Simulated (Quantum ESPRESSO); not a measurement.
# CH3 on Mg(0001), ontop start, 2x2 cell: work function, bands and core levels, part 2 of 9

What would XPS and UPS show for CH3 on Mg(0001), ontop start, 2x2 cell?

Quantum ESPRESSO 7.5; DFT, PBE, plane waves, ultrasoft GBRV pseudopotentials, scalar-relativistic.

So far, work function, upper face (eV): step 3 (the clean face: planar potential) 3.76.

## (4) Projected DOS and spectra

projwfc.x splits the states by atom and shell, which the spectra need, since each shell has its own cross section.

File projwfc.in:

```
&projwfc
  prefix = 'pes'
  outdir = './tmp'
  filpdos = 'pes'
  ngauss = 0
  degauss = 0.00735
  DeltaE = 0.05
  Emin = -29.52
  Emax = 12.48
/
```

Started as:

```
> OMP_NUM_THREADS=1 mpirun -n 4 projwfc.x -in projwfc.in > projwfc.out
```

Output:

```text
[banner, memory and clock lines left out]
Program PROJWFC v.7.5 starts

          URL

     ./tmp/pes.save/

     IMPORTANT: XC functional enforced from input :
     Exchange-correlation= PBE
                           (   1   4   3   4   0   0   0)
     Any further DFT definition will be discarded
     Please, verify this is what you really want

     negative rho (up, down):  2.313E-05 0.000E+00

     Adding external electric field

     Computed dipole along edir(3) :
        Dipole                0.0002 Ry au,          0.0005 Debye
        Dipole field          0.0000 Ry au,

        Potential amp.       -0.0002 Ry
        Total length         41.3351 bohr

     Gaussian broadening (read from input): ngauss,degauss=   0    0.007350

     Calling projwave ....
     one sub-group per band group will be used

     linear algebra parallelized on   4 procs

  Problem Sizes
  natomwfc =           20
  nx       =           10
  nbnd     =           32
  nkstot   =          164
  npwx     =         1501
  nkb      =           76

     Atomic states used for projection
     (read from pseudopotential files):

     state #   1: atom   1 (Mg ), wfc  1 (l=0 m= 1)
     state #   2: atom   1 (Mg ), wfc  2 (l=1 m= 1)
     state #   3: atom   1 (Mg ), wfc  2 (l=1 m= 2)
     state #   4: atom   1 (Mg ), wfc  2 (l=1 m= 3)
     state #   5: atom   1 (Mg ), wfc  3 (l=0 m= 1)
     state #   6: atom   2 (Mg ), wfc  1 (l=0 m= 1)
     state #   7: atom   2 (Mg ), wfc  2 (l=1 m= 1)
     state #   8: atom   2 (Mg ), wfc  2 (l=1 m= 2)
     state #   9: atom   2 (Mg ), wfc  2 (l=1 m= 3)
     state #  10: atom   2 (Mg ), wfc  3 (l=0 m= 1)
     state #  11: atom   3 (Mg ), wfc  1 (l=0 m= 1)
     state #  12: atom   3 (Mg ), wfc  2 (l=1 m= 1)
     state #  13: atom   3 (Mg ), wfc  2 (l=1 m= 2)
     state #  14: atom   3 (Mg ), wfc  2 (l=1 m= 3)
     state #  15: atom   3 (Mg ), wfc  3 (l=0 m= 1)
     state #  16: atom   4 (Mg ), wfc  1 (l=0 m= 1)
     state #  17: atom   4 (Mg ), wfc  2 (l=1 m= 1)
     state #  18: atom   4 (Mg ), wfc  2 (l=1 m= 2)
     state #  19: atom   4 (Mg ), wfc  2 (l=1 m= 3)
     state #  20: atom   4 (Mg ), wfc  3 (l=0 m= 1)

 k =   0.0000000000  0.0000000000  0.0000000000
==== e(   1) =   -75.67587 eV ====
     psi = 0.995*[#   1]+0.004*[#   5]+0.001*[#  10]
    |psi|^2 = 1.000
==== e(   2) =   -75.67068 eV ====
     psi = 0.995*[#  16]+0.004*[#  20]+0.001*[#  15]
    |psi|^2 = 1.000
==== e(   3) =   -75.44111 eV ====
     psi = 0.980*[#   6]+0.014*[#  11]+0.004*[#  10]+0.002*[#  15]
    |psi|^2 = 1.000
==== e(   4) =   -75.43461 eV ====
     psi = 0.980*[#  11]+0.014*[#   6]+0.003*[#  15]+0.001*[#  20]
    |psi|^2 = 1.000
==== e(   5) =   -42.46800 eV ====
     psi = 0.999*[#   2]
    |psi|^2 = 1.000
==== e(   6) =   -42.46291 eV ====
     psi = 0.998*[#  17]+0.001*[#  12]
    |psi|^2 = 1.000
==== e(   7) =   -42.42004 eV ====
     psi = 0.824*[#   3]+0.176*[#   4]
    |psi|^2 = 1.000
==== e(   8) =   -42.42004 eV ====
     psi = 0.824*[#   4]+0.176*[#   3]
    |psi|^2 = 1.000
==== e(   9) =   -42.41496 eV ====
     psi = 0.938*[#  18]+0.062*[#  19]
    |psi|^2 = 1.000
==== e(  10) =   -42.41496 eV ====
     psi = 0.938*[#  19]+0.062*[#  18]
    |psi|^2 = 1.000
==== e(  11) =   -42.22177 eV ====
     psi = 0.673*[#   7]+0.325*[#  12]
    |psi|^2 = 1.000
==== e(  12) =   -42.20403 eV ====
     psi = 0.673*[#  12]+0.325*[#   7]
    |psi|^2 = 1.000
==== e(  13) =   -42.19691 eV ====
     psi = 0.811*[#   9]+0.153*[#   8]+0.031*[#  14]+0.006*[#  13]
    |psi|^2 = 1.000
==== e(  14) =   -42.19691 eV ====
     psi = 0.811*[#   8]+0.153*[#   9]+0.031*[#  13]+0.006*[#  14]
    |psi|^2 = 1.000
==== e(  15) =   -42.19017 eV ====
     psi = 0.945*[#  13]+0.036*[#   8]+0.018*[#  14]
    |psi|^2 = 1.000
==== e(  16) =   -42.19017 eV ====
     psi = 0.945*[#  14]+0.036*[#   9]+0.018*[#  13]
    |psi|^2 = 1.000
[...]
psi = 0.391*[#  15]+0.381*[#  10]+0.109*[#  20]+0.103*[#   5]+0.005*[#  11]
          +0.005*[#   6]+0.002*[#  16]+0.002*[#   1]
[...]
psi = 0.309*[#   5]+0.305*[#  20]+0.187*[#  10]+0.176*[#  15]+0.003*[#   1]
          +0.003*[#  16]+0.001*[#   6]
[...]
psi = 0.374*[#   5]+0.368*[#  20]+0.106*[#  10]+0.104*[#  15]
[...]
psi = 0.289*[#  15]+0.287*[#  10]+0.189*[#  20]+0.186*[#   5]
[...]
psi = 0.019*[#  20]+0.018*[#   5]+0.002*[#  15]+0.001*[#  10]
[...]
psi = 0.021*[#  10]+0.021*[#  15]
[...]
psi = 0.002*[#  10]+0.002*[#  15]
[...]
k =   0.0000000000  0.0641500299  0.0000000000
[...]
psi = 0.995*[#   1]+0.004*[#   5]+0.001*[#  10]
[...]
psi = 0.995*[#  16]+0.004*[#  20]+0.001*[#  15]
[...]
psi = 0.980*[#   6]+0.013*[#  11]+0.004*[#  10]+0.002*[#  15]
[...]
psi = 0.981*[#  11]+0.014*[#   6]+0.003*[#  15]+0.001*[#  20]
[...]
psi = 0.999*[#   2]
[...]
psi = 0.999*[#  17]
[...]
psi = 1.000*[#   4]
[...]
psi = 1.000*[#   3]
[...]
psi = 1.000*[#  19]
[...]
psi = 1.000*[#  18]
[...]
psi = 0.674*[#   7]+0.323*[#  12]
[...]
psi = 0.665*[#  12]+0.320*[#   7]+0.011*[#   9]+0.002*[#  14]
[...]
psi = 0.953*[#   9]+0.034*[#  14]+0.010*[#  12]+0.003*[#   7]
[...]
psi = 0.962*[#   8]+0.038*[#  13]
[...]
psi = 0.963*[#  14]+0.035*[#   9]+0.001*[#   7]
[...]
psi = 0.962*[#  13]+0.038*[#   8]
[...]
psi = 0.391*[#  15]+0.381*[#  10]+0.109*[#  20]+0.103*[#   5]+0.005*[#  11]
          +0.005*[#   6]+0.002*[#  16]+0.001*[#   1]
[...]
psi = 0.309*[#   5]+0.305*[#  20]+0.187*[#  10]+0.176*[#  15]+0.003*[#   1]
          +0.003*[#  16]+0.001*[#   6]
[...]
psi = 0.374*[#   5]+0.368*[#  20]+0.106*[#  10]+0.104*[#  15]
[...]
psi = 0.288*[#  15]+0.286*[#  10]+0.189*[#  20]+0.185*[#   5]
[...]
psi = 0.019*[#  20]+0.018*[#   5]+0.002*[#  15]+0.001*[#  10]
[...]
psi = 0.021*[#  10]+0.021*[#  15]
[...]
psi = 0.002*[#  10]+0.002*[#  15]
[...]
k =   0.0000000000  0.1283000598  0.0000000000
[...]
psi = 0.996*[#   1]+0.003*[#   5]+0.001*[#  10]
[...]
psi = 0.997*[#  16]+0.002*[#  20]+0.001*[#  15]
[...]
psi = 0.999*[#   2]
[...]
psi = 0.999*[#  17]
[...]
psi = 0.999*[#   4]
[...]
psi = 0.392*[#  15]+0.381*[#  10]+0.110*[#  20]+0.103*[#   5]+0.003*[#   6]
          +0.003*[#  11]+0.001*[#   1]+0.001*[#  16]
[...]
psi = 0.309*[#   5]+0.305*[#  20]+0.186*[#  10]+0.175*[#  15]+0.002*[#   1]
          +0.002*[#  16]
[...]
k =   0.0000000000  0.2566001196  0.0000000000
[...]
psi = 0.391*[#  15]+0.381*[#  10]+0.109*[#  20]+0.103*[#   5]+0.002*[#   6]
          +0.002*[#  11]
[...]
psi = 0.308*[#   5]+0.304*[#  20]+0.185*[#  10]+0.174*[#  15]+0.001*[#   1]
          +0.001*[#  16]
[...]
k =   0.0000000000  0.3207501496  0.0000000000
[...]
psi = 0.389*[#  15]+0.379*[#  10]+0.109*[#  20]+0.102*[#   5]+0.001*[#   6]
          +0.001*[#  11]
[...]
k =   0.0000000000  0.3849001795  0.0000000000
[...]
k =   0.0000000000  0.4490502094  0.0000000000
[...]
k =   0.0000000000  0.5132002393  0.0000000000
[...]
psi = 0.997*[#   6]+0.002*[#  11]+0.001*[#  10]
[...]
psi = 0.996*[#  11]+0.002*[#   6]+0.001*[#  15]
[...]
k =   0.0000000000 -0.5773502692  0.0000000000
[...]
psi = 0.997*[#   6]+0.002*[#  11]+0.001*[#  10]
[...]
psi = 0.997*[#  11]+0.002*[#   6]+0.001*[#  15]
[...]
k =   0.0555555556 -0.0320750150  0.0000000000
[...]
psi = 0.665*[#  12]+0.320*[#   7]+0.008*[#   8]+0.003*[#   9]+0.001*[#  13]

[...]
psi = 0.715*[#   8]+0.238*[#   9]+0.026*[#  13]+0.010*[#  12]+0.009*[#  14]
          +0.003*[#   7]
[...]
psi = 0.723*[#  13]+0.241*[#  14]+0.027*[#   8]+0.009*[#   9]+0.001*[#   7]

[...]
psi = 0.391*[#  15]+0.381*[#  10]+0.109*[#  20]+0.103*[#   5]+0.005*[#  11]
          +0.005*[#   6]+0.002*[#  16]+0.001*[#   1]
[...]
psi = 0.309*[#   5]+0.305*[#  20]+0.187*[#  10]+0.176*[#  15]+0.003*[#   1]
          +0.003*[#  16]+0.001*[#   6]
[...]
k =   0.0555555556  0.0320750150  0.0000000000
[...]
+0.003*[#   7]
[...]
+0.005*[#   6]+0.002*[#  16]+0.001*[#   1]
[...]
+0.003*[#  16]+0.001*[#   6]
[...]
k =   0.0555555556  0.0962250449  0.0000000000
[...]
+0.002*[#  13]
[...]
+0.009*[#  13]
[...]
+0.004*[#  11]+0.001*[#   1]+0.001*[#  16]
[...]
+0.002*[#  16]
[...]
k =   0.0555555556  0.1603750748  0.0000000000
[...]
+0.002*[#  13]
[...]
+0.002*[#  13]
[...]
+0.001*[#   7]
[...]
+0.004*[#  11]+0.001*[#   1]+0.001*[#  16]
[...]
+0.002*[#  16]
[...]
k =   0.0555555556  0.2245251047  0.0000000000
[...]
+0.002*[#  13]
[...]
+0.002*[#  13]
[...]
k =   0.0555555556  0.2886751346  0.0000000000
[...]
psi = 0.001*[#   5]+0.001*[#  20]+0.001*[#  10]
[...]
k =   0.0555555556 -0.1603750748  0.0000000000
[...]
psi = 0.996*[#   1]+0.003*[#   5]+0.001*[#  10]
[...]
psi = 0.996*[#  16]+0.003*[#  20]+0.001*[#  15]
[...]
+0.004*[#  11]+0.001*[#   1]+0.001*[#  16]
[...]
k =   0.0555555556 -0.0962250449  0.0000000000
[...]
psi = 0.995*[#   1]+0.003*[#   5]+0.001*[#  10]
[...]
psi = 0.995*[#  16]+0.003*[#  20]+0.001*[#  15]
[...]
psi = 0.677*[#   7]+0.318*[#  12]+0.001*[#  14]
[...]
+0.004*[#  11]+0.001*[#   1]+0.001*[#  16]
[...]
k =   0.1111111111 -0.0641500299  0.0000000000
[...]
psi = 0.996*[#   1]+0.003*[#   5]+0.001*[#  10]
[...]
psi = 0.996*[#  16]+0.003*[#  20]+0.001*[#  15]
[...]
==== e(  17) =    -5.88563 eV
[... cut ...]
    -0.71179 eV ====
[...]
k =   0.4444444444 -0.1283000598  0.0000000000
[...]
k =   0.4444444444 -0.0641500299  0.0000000000
[...]
k =   0.4444444444  0.0000000000  0.0000000000
[...]
k =   0.4444444444  0.0641500299  0.0000000000
[...]
psi = 0.999*[#   1]
[...]
psi = 0.999*[#  16]
[...]
psi = 0.999*[#   2]
[...]
psi = 0.999*[#  17]
[...]
+0.017*[#   8]
[...]
psi = 0.464*[#  12]+0.346*[#   9]+0.078*[#   8]+0.071*[#   7]+0.026*[#  13]
          +0.015*[#  14]
[...]
psi = 0.879*[#  14]+0.057*[#  13]+0.042*[#   9]+0.014*[#   7]+0.007*[#   8]
          +0.002*[#  12]
[...]
k =   0.4444444444  0.1283000598  0.0000000000
[...]
psi = 0.999*[#   1]
[...]
psi = 0.999*[#  16]
[...]
psi = 0.996*[#   6]+0.003*[#  11]
[...]
psi = 0.996*[#  11]+0.003*[#   6]
[...]
psi = 0.999*[#   2]
[...]
psi = 0.999*[#  17]
[...]
psi = 0.849*[#   3]+0.150*[#   4]
[...]
psi = 0.849*[#  18]+0.150*[#  19]
[...]
psi = 0.850*[#   4]+0.150*[#   3]
[...]
psi = 0.850*[#  19]+0.150*[#  18]
[...]
psi = 0.640*[#   8]+0.143*[#  12]+0.111*[#   9]+0.084*[#   7]+0.019*[#  13]
          +0.002*[#  14]
[...]
psi = 0.551*[#   7]+0.249*[#  13]+0.098*[#   8]+0.053*[#  14]+0.026*[#   9]
          +0.023*[#  12]
[...]
psi = 0.532*[#  13]+0.172*[#   7]+0.132*[#  12]+0.081*[#   8]+0.071*[#  14]
          +0.010*[#   9]
[...]
psi = 0.375*[#  12]+0.351*[#   9]+0.127*[#   7]+0.064*[#  14]+0.051*[#   8]
          +0.030*[#  13]
[...]
psi = 0.451*[#   9]+0.326*[#  12]+0.116*[#   8]+0.059*[#   7]+0.026*[#  13]
          +0.021*[#  14]
[...]
psi = 0.788*[#  14]+0.142*[#  13]+0.051*[#   9]+0.012*[#   8]+0.006*[#   7]

[...]
psi = 0.044*[#   5]+0.044*[#  20]+0.038*[#  10]+0.037*[#  15]
[...]
psi = 0.219*[#  15]+0.215*[#  10]+0.103*[#  20]+0.098*[#   5]
[...]
==== e(  22) =     1.96512 eV ====
     psi = 0.069*[#   5]+0.066*[#  20]+0.030*[#  10]+0.027*[#  15]
    |psi|^2 = 0.193
==== e(  23) =     2.43114 eV ====
     psi = 0.021*[#  20]+0.020*[#   5]+0.003*[#  15]+0.002*[#  10]
    |psi|^2 = 0.047
==== e(  24) =     3.18803 eV ====
     psi = 0.042*[#   5]+0.041*[#  20]+0.009*[#  10]+0.008*[#  15]
    |psi|^2 = 0.100
==== e(  25) =     4.55464 eV ====
     psi = 0.004*[#  10]+0.004*[#  15]
    |psi|^2 = 0.009
==== e(  26) =     4.67563 eV ====
     psi = 0.007*[#  10]+0.007*[#  15]+0.006*[#   5]+0.006*[#  20]
    |psi|^2 = 0.026
==== e(  27) =     5.84116 eV ====
     psi = 0.011*[#  20]+0.008*[#   5]+0.006*[#  15]+0.003*[#  10]
    |psi|^2 = 0.028
==== e(  28) =     5.97821 eV ====
     psi = 0.062*[#  10]+0.059*[#  15]+0.020*[#   5]+0.017*[#  20]
    |psi|^2 = 0.159
==== e(  29) =     6.45596 eV ====
     psi = 0.003*[#  10]+0.003*[#  15]
    |psi|^2 = 0.006
==== e(  30)
```

Wall time 2.2 s (4 MPI ranks of Arm Neoverse V1, shared host); 8.7 s of CPU time.

This step gave:

* zero of energy: Fermi level
* share of occupied states in no projected shell: 0.2779 of the occupied states in the window
* DOS at the Fermi level: 1.990 states/eV/cell

The DOS has structure finer than the step of the table below, so its rows give means over 0.5 eV, whole bins alone (the curve runs from -8.33 to 6.17 eV). Peaks (eV: height): total 2.27: 3.37, 2.67: 3.56, 3.37: 3.21, 4.17: 5.03, 4.47: 4.07, 5.37: 4.81, 6.07: 4.39; Mg 3s -4.33: 1.24, -3.63: 1.43, -2.93: 1.64, -2.03: 1.52, -1.63: 1.34, -1.23: 1.31, -0.93: 1.01; Mg 3p* 1.97: 2.70, 2.67: 3.24, 3.37: 2.91, 4.17: 4.69, 4.47: 3.92, 5.37: 4.60, 6.07: 4.30.

* holds the states left over by the projection beside any projected weight of its own. The DOS by E, zero at the Fermi level; means over each step; values in states/eV/cell:

| E (eV) | total | Mg 3s | Mg 3p* |
| --- | --- | --- | --- |
| -7.5 | 0 | 0 | 0 |
| -7.0 | 0.00186 | 0.00185 | 8.9e-6 |
| -6.5 | 0.261 | 0.260 | 0.00138 |
| -6.0 | 0.442 | 0.439 | 0.00371 |
| -5.5 | 0.737 | 0.727 | 0.0103 |
| -5.0 | 0.738 | 0.721 | 0.0161 |
| -4.5 | 0.947 | 0.912 | 0.0352 |
| -4.0 | 1.06 | 1.00 | 0.0568 |
| -3.5 | 1.23 | 1.13 | 0.0954 |
| -3.0 | 1.26 | 1.11 | 0.153 |
| -2.5 | 1.32 | 1.13 | 0.198 |
| -2.0 | 1.62 | 1.26 | 0.363 |
| -1.5 | 1.51 | 1.03 | 0.482 |
| -1.0 | 1.92 | 0.951 | 0.964 |
| -0.5 | 1.95 | 0.595 | 1.36 |
| 0.0 | 1.89 | 0.522 | 1.37 |
| 0.5 | 1.56 | 0.462 | 1.10 |
| 1.0 | 2.14 | 0.722 | 1.42 |
| 1.5 | 2.29 | 0.415 | 1.87 |
| 2.0 | 2.36 | 0.391 | 1.97 |
| 2.5 | 2.73 | 0.349 | 2.38 |
| 3.0 | 2.13 | 0.212 | 1.92 |
| 3.5 | 2.87 | 0.259 | 2.61 |
| 4.0 | 3.37 | 0.227 | 3.14 |
| 4.5 | 3.55 | 0.145 | 3.41 |
| 5.0 | 2.78 | 0.0812 | 2.70 |
| 5.5 | 3.81 | 0.172 | 3.64 |

The spectra weight each projected shell by its atomic cross section (Dirac–Hartree–Slater) and angular factor, for unpolarised light with the analyser at 60° from the beam. Broadening, on top of any smearing of the DOS itself: a Gaussian of 0.35 eV and a Lorentzian of 0.1 eV plus 0 times the binding energy (full widths), Fermi edge at 300 K. Each atom is damped by exp[−depth/(λ cos θ)], θ = 60° from the normal, λ from the universal curve. Curves are cut 10 eV under the photon energy, above any shell that the free atom's threshold puts out of reach, or at the lower edge of the window: 8.4 eV at 21.2 eV, 8.4 eV at 150 eV, 8.4 eV at 1253.6 eV, 8.4 eV at 1486.7 eV and 8.4 eV at 9251.7 eV. Dipole terms alone, which is rough above 3 keV; no background, satellites or final-state effects.

Share of each shell in the spectrum's area (%), by photon energy:

| shell | 21.2 eV | 150 eV | 1253.6 eV | 1486.7 eV | 9251.7 eV |
| --- | --- | --- | --- | --- | --- |
| Mg 3s | 90.3 | 85.2 | 97.1 | 97.5 | 99.6 |
| Mg 3p* | 9.7 | 14.8 | 2.9 | 2.5 | 0.4 |

Cross sections used, in Mb an electron:

| shell | 21.2 eV | 150 eV | 1253.6 eV | 1486.7 eV | 9251.7 eV |
| --- | --- | --- | --- | --- | --- |
| Mg 3s | 0.12 | 0.016 | 2.7e-4 | 1.8e-4 | 1.4e-6 |
| Mg 3p* | 0.039 | 0.0072 | 2.2e-5 | 1.3e-5 | 1.7e-8 |

At the Fermi level the DOS is 1.99 states/eV a cell.

[end of part 2 of 9]

[Logs are printed without paths, hosts, clocks, repeated set-up lines and the standing remarks that a program may print on its own settings, such as how far it seeks lower states.]

[Hosts, paths, dates, database ids (printed as entryN), source tags and the programs' standing remarks are cut or masked in the printed files.]

[Maps of the electrostatic potential energy from the unnamed code leave out the sawtooth potential of an applied field or a dipole correction, so their vacuum need not be flat; work functions include it.]
